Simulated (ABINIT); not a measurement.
# Calculated records

## GaH3 (Pm-3m): from the cell to the phonon bands

It takes space group Pm-3m (No. 221, cubic). The conventional cell has a = 3.501 Å, b = 3.501 Å, c = 3.501 Å, α = 90.00°, β = 90.00°, γ = 90.00°. Nearest to Ga lie 6 H at 1.75 Å. Nearest to H lie 2 Ga at 1.75 Å. Farther neighbours are not listed.

```xyz
4
Lattice="3.5007 0.0000 0.0000 0.0000 3.5007 0.0000 0.0000 0.0000 3.5007" Properties=species:S:1:pos:R:3 pbc="T T T"
Ga    0.0000    0.0000    0.0000
H     1.7504    0.0000    0.0000
H     0.0000    1.7504    0.0000
H     0.0000    0.0000    1.7504
```

* method: DFT PBE, scalar-relativistic, plane waves, PseudoDojo norm-conserving pseudopotentials
* program: ABINIT 10.8.3
* settings of one run: cutoff 36 Ha, 4×4×4 k-mesh, nonlocal form spherical harmonics, fermi-dirac occupations, smearing width 0.01 Ha, tolvrs 1.00e-10, 4×4×4 q-mesh
* notes: The structure was built from a prototype and need not be the compound’s stable phase. The program’s warnings: ASR/=0 not allowed with q/=0 => ASR reset to 0 locally 
. The base run prints -0.80 GPa, mostly the error of a finite basis; the relaxation, with a smoothed and higher cutoff, had brought the cell to rest. The most unstable solved mode lies at q = (0.25, 0.25, 0.25), inside the zone; the branch may be imaginary down to Γ, which would mean a shear instability, or point to a longer period. These are harmonic frequencies: anharmonic shifts and widths and the lattice’s thermal expansion are left out. In a metal the frequencies hang on the k mesh and the smearing, most of all near Kohn anomalies.
* space group after relaxation: Pm-3m
* volume per atom: 10.7 Å³
* highest optical zone-centre mode (no LO-TO term): 1560 cm⁻¹
* lowest optical zone-centre mode: 321.9 cm⁻¹
* q mesh: 4×4×4
* lowest mode on the q mesh (acoustic ones at the zone centre apart): -83.2 cm⁻¹
* imaginary modes on the q mesh: yes

GaH3 (Pm-3m) is unstable: a mode solved on the 4×4×4 mesh is imaginary, 83i cm⁻¹; its spectrum reaches 1756 cm⁻¹. At the PBE level the optical modes of GaH3 (Pm-3m) at the zone centre run from 322 to 1560 cm⁻¹.

Measured cost of this study's runs, whether or not they are used above (ABINIT, PBE, GaH3, 4 atoms), on shared hosts:

| run | k-mesh | cutoff | q-mesh | hardware | runs | wall time |
| --- | --- | --- | --- | --- | --- | --- |
| single point | 6×6×6 | 36 Ha | – | 4 MPI ranks of Arm Neoverse V1 | 1 | 14 s |
| relax cell and atoms | 4×4×4 | 36 Ha | – | 4 MPI ranks of Arm Neoverse V1 | 2 | 9.5 to 50 s each |
| relax cell and atoms | 8×8×8 | 44 Ha | – | 4 MPI ranks of Arm Neoverse V1 | 1 | 70 s |
| single point | 8×8×8 | 36 Ha | – | 4 MPI ranks of Arm Neoverse V1 | 1 | 15 s |
| zone-centre linear response | 8×8×8 | 36 Ha | – | 4 MPI ranks of Arm Neoverse V1 | 1 | 80 s |
| zone-centre analysis | 8×8×8 | 36 Ha | – | 1 thread of Arm Neoverse V1 | 1 | 0.51 s |
| single point | 4×4×4 | 36 Ha | – | 4 MPI ranks of Arm Neoverse V1 | 1 | 6.4 s |
| zone-centre linear response | 4×4×4 | 36 Ha | – | 4 MPI ranks of Arm Neoverse V1 | 1 | 22 s |
| phonons by linear response | 4×4×4 | 36 Ha | 4×4×4 | 4 MPI ranks of Arm Neoverse V1 | 1 | 18 min |
| phonon dispersion | 4×4×4 | 36 Ha | 4×4×4 | 1 thread of Arm Neoverse V1 | 1 | 0.57 s |
| phonon density of states | 4×4×4 | 36 Ha | 4×4×4 | 1 thread of Arm Neoverse V1 | 1 | 1.7 s |

Each time is that of one step. Some steps read the files of earlier runs, which need not all be listed here.

[Host names and launcher messages were left out of these logs when they were recorded.]

[Logs are printed without paths, hosts, clocks, repeated set-up lines and the standing remarks that a program may print on its own settings, such as how far it seeks lower states.]

[Hosts, paths, dates, database ids (printed as entryN), source tags and the programs' standing remarks are cut or masked in the printed files.]
